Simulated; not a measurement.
# Simulated STM of Ag(110)-(2x1)-S, hollow site, part 3 of 3

Aim: Tersoff-Hamann images and vacuum spectra of Ag(110)-(2x1)-S, hollow site.

Plane-wave DFT, PBE-D3(BJ), built-in PAW (the session's first sound run).

So far, work function, upper face (eV): step 2 (relaxing the slab, PBE D3(BJ)) 5.31; step 3 (images and spectra, PBE D3(BJ)) 5.32; step 4 (another functional: hamiltonian.xc = "lda") 5.64; step 5 (another functional: hamiltonian.xc = "rpbe") 5.19.

## 7. Varying the input

This step: plane-wave DFT, PBE-D3(BJ), built-in PAW; Tersoff-Hamann images, but for the change named below.

Another changed input: it repeats the earlier run that gave the images with scf.lower_state_search to light, basis.ecutrho_ratio to 12 and magnetization to spin_polarized: true; its output block differs too.

Contents of input.yaml:

```yaml
crystal:
  lattice:
    - [4.09, 0.0, 0.0]
    - [0.0, 5.7841334701, 0.0]
    - [0.0, 0.0, 23.2841334701]
  atoms:
    - { symbol: Ag, position: [0.0, 0.0, 0.3650554577], spin: 0.2 }
    - { symbol: Ag, position: [0.0, 0.5, 0.3650554577], spin: 0.2 }
    - { symbol: Ag, position: [0.5, 0.25, 0.4271592662], spin: 0.2 }
    - { symbol: Ag, position: [0.5, 0.75, 0.4271592662], spin: 0.2 }
    - { symbol: Ag, position: [0.0, -0.0043413199, 0.4899995744], spin: 0.2 }
    - { symbol: Ag, position: [0.0, 0.5043413199, 0.4899995744], spin: 0.2 }
    - { symbol: Ag, position: [0.5, 0.25, 0.5471019073], spin: 0.2 }
    - { symbol: Ag, position: [0.5, 0.75, 0.5547690555], spin: 0.2 }
    - { symbol: Ag, position: [0.0, -0.0031383144, 0.6161783811], spin: 0.2 }
    - { symbol: Ag, position: [0.0, 0.5031383144, 0.6161783811], spin: 0.2 }
    - { symbol: S, position: [0.5, 0.25, 0.6541886394], spin: 0.2 }
kpoints:
  mp_grid: { grid: [14, 10, 1] }
hamiltonian:
  xc: pbe
  dispersion: d3bj
scf:
  occupations: { method: fermi_dirac, width: 0.05 }
  convergence: { dr2_threshold: 1.0e-09 }
  n_extra_bands: 23
  lower_state_search: light
efield:
  axis: 3
  dipole_correction: true
  ramp_position: 0.97
  ramp_width: 0.06
output:
  band_densities: [{ e_range: [-0.4, 0] }, { e_range: [0, 0.4] }]
  write_potential: true
  write_density: true
  volumetric_format: npy
basis:
  ecutrho_ratio: 12
magnetization:
  spin_polarized: true
```

Started as:

```bash
$ dft run input.yaml --threads 4 --pin off --max-ram 6144MiB --backend cpu --events-out ev --progress --plain --runs-dir out
```

Elapsed: 5.2 min, on 4 threads of Arm Neoverse V1, shared host; peak memory 4.9 GiB.

This step gave:

```yaml
energy_at_zero_smearing: -76810.0898 eV
work_function_upper_face: 5.324 eV
work_function_lower_face: 4.168 eV
dipole_along_the_normal: -0.1511 e·Å
decay_constant_at_minus_0p4_v: 1.301 Å⁻¹
corrugation_at_minus_0p4_v_setpoint_from_3p5_a_polarised_tip: 0.6772 Å
decay_constant_at_plus_0p4_v: 1.205 Å⁻¹
corrugation_at_plus_0p4_v_setpoint_from_3p5_a_polarised_tip: 0.6702 Å
step_between_the_vacuum_levels: 1.156 eV
```

Tip height over the top atom over a1 and a2. Constant current at the density 2.732e-06 e/Å^3, sample bias -0.4 V.

Values in Å, 12 rows by 16 columns, each cell a mean:
```
3.26 3.27 3.31 3.35 3.39 3.42 3.45 3.47 3.47 3.47 3.44 3.42 3.37 3.34 3.29 3.27
3.17 3.18 3.20 3.21 3.24 3.26 3.28 3.29 3.29 3.29 3.27 3.26 3.23 3.21 3.19 3.18
3.12 3.13 3.13 3.14 3.15 3.16 3.16 3.17 3.17 3.17 3.16 3.15 3.14 3.13 3.13 3.12
3.14 3.14 3.15 3.16 3.18 3.19 3.21 3.22 3.22 3.21 3.20 3.19 3.17 3.16 3.15 3.14
3.21 3.22 3.25 3.28 3.32 3.34 3.37 3.38 3.38 3.38 3.36 3.34 3.30 3.27 3.24 3.22
3.31 3.32 3.37 3.41 3.46 3.50 3.53 3.55 3.55 3.55 3.52 3.49 3.44 3.40 3.35 3.32
3.39 3.41 3.47 3.52 3.58 3.62 3.66 3.68 3.68 3.67 3.65 3.61 3.56 3.51 3.44 3.40
3.44 3.47 3.53 3.59 3.66 3.70 3.74 3.75 3.76 3.75 3.72 3.69 3.63 3.58 3.50 3.46
3.47 3.49 3.56 3.62 3.69 3.73 3.77 3.79 3.79 3.78 3.76 3.72 3.66 3.60 3.53 3.48
3.46 3.48 3.55 3.61 3.68 3.72 3.76 3.78 3.78 3.77 3.75 3.71 3.65 3.59 3.52 3.47
3.42 3.44 3.50 3.56 3.62 3.67 3.70 3.72 3.73 3.72 3.69 3.66 3.60 3.55 3.48 3.43
3.35 3.37 3.42 3.47 3.53 3.57 3.60 3.62 3.62 3.61 3.59 3.56 3.51 3.46 3.40 3.36
```
Columns: a1 from 0 to 0.958; rows upwards: a2 from 0 to 0.958.

Tip height over the top atom over a1 and a2. Constant current at the density 5.772e-06 e/Å^3, sample bias +0.4 V.

Ten even steps from '_' (3.10 Å) to '@' (3.77 Å):
```
----============++++++++++++++++++============--
----------------------======--------------------
::::::::::::::::::::::::::::::::::::::::::::::::
::::::......................................::::
..............______________________............
............__________________________..........
..............______________________............
::::::......................................::::
::::::::::::::::::::::::::::::::::::::::::::::::
----------------------======--------------------
----============++++++++++++++++++============--
========++++++++******************++++++++======
++++++++++******##################******++++++++
++++******########%%%%%%%%%%%%%%########******++
********######%%%%%%@@@@@@@@@@%%%%%%######******
******####%%%%%%@@@@@@@@@@@@@@@@@@%%%%%%####****
**########%%%%@@@@@@@@@@@@@@@@@@@@@@%%%%########
##########%%%%@@@@@@@@@@@@@@@@@@@@@@%%%%########
**########%%%%@@@@@@@@@@@@@@@@@@@@@@%%%%########
******####%%%%%%@@@@@@@@@@@@@@@@@@%%%%%%####****
********######%%%%%%@@@@@@@@@@%%%%%%######******
++++******########%%%%%%%%%%%%%%########******++
++++++++++******##################******++++++++
========++++++++******************++++++++======
```
Columns: a1 from 0 to 0.958; rows upwards: a2 from 0 to 0.958.

```
                                      quantity  this run  earlier run  difference
                work function, upper face (eV)     5.324        5.324      1.4e-4
                work function, lower face (eV)     4.168        4.168     -5.4e-6
                 dipole along the normal (e·Å)   -0.1511      -0.1511     -1.7e-5
                decay constant at -0.4 V (Å⁻¹)     1.301        1.302     -8.2e-4
corrugation at -0.4 V, setpoint from 3.5 Å (Å)    0.6772       0.6763      9.2e-4
                decay constant at +0.4 V (Å⁻¹)     1.205        1.206     -8.3e-4
corrugation at +0.4 V, setpoint from 3.5 Å (Å)    0.6702       0.6684      0.0018
```

Nothing in the table moves by 0.01 in its unit (for the dipole 0.5 % and 5e-5 e·Å). The run took 15 SCF cycles against 10.

## 8. Results

| Property | Result |
| --- | --- |
| work function | 5.32 eV |
| filled states, sample bias -0.05 V, setpoint the mean density at 3.5 Å | corrugation 0.73 Å, highest over S |
| filled states, sample bias -0.4 V, setpoint the mean density at 3.5 Å | corrugation 0.68 Å, highest over S |
| filled states, sample bias -1.2 V, setpoint the mean density at 3.5 Å | corrugation 0.82 Å, highest over S |
| empty states, sample bias +0.05 V, setpoint the mean density at 3.5 Å | corrugation 0.26 Å, highest over S |
| empty states, sample bias +0.4 V, setpoint the mean density at 3.5 Å | corrugation 0.67 Å, highest over S |
| empty states, sample bias +1.2 V, setpoint the mean density at 3.5 Å | corrugation 0.58 Å, highest over S |

**Reading.** The bright spots lie over S in the filled states and over S in the empty states, with corrugations from 0.26 to 0.82 Å. Between 3 and 5 Å the density falls as exp(−2κz) with κ from 1.19 to 1.34 Å⁻¹, so the current drops by a factor of 11 to 15 per ångström. Windows of 0.1 eV or less hold few states of the mesh, so their images are sensitive to sampling. The Tersoff-Hamann model takes an s-wave tip and leaves out forces between tip and sample. The in-plane cell was held at the value typed in, not relaxed. Spin-orbit coupling is left out, which matters for the bands of elements this heavy.

[Logs are printed without paths, hosts, clocks, repeated set-up lines and the standing remarks that a program may print on its own settings, such as how far it seeks lower states.]

[Hosts, paths, dates, database ids (printed as entryN), source tags and the programs' standing remarks are cut or masked in the printed files.]
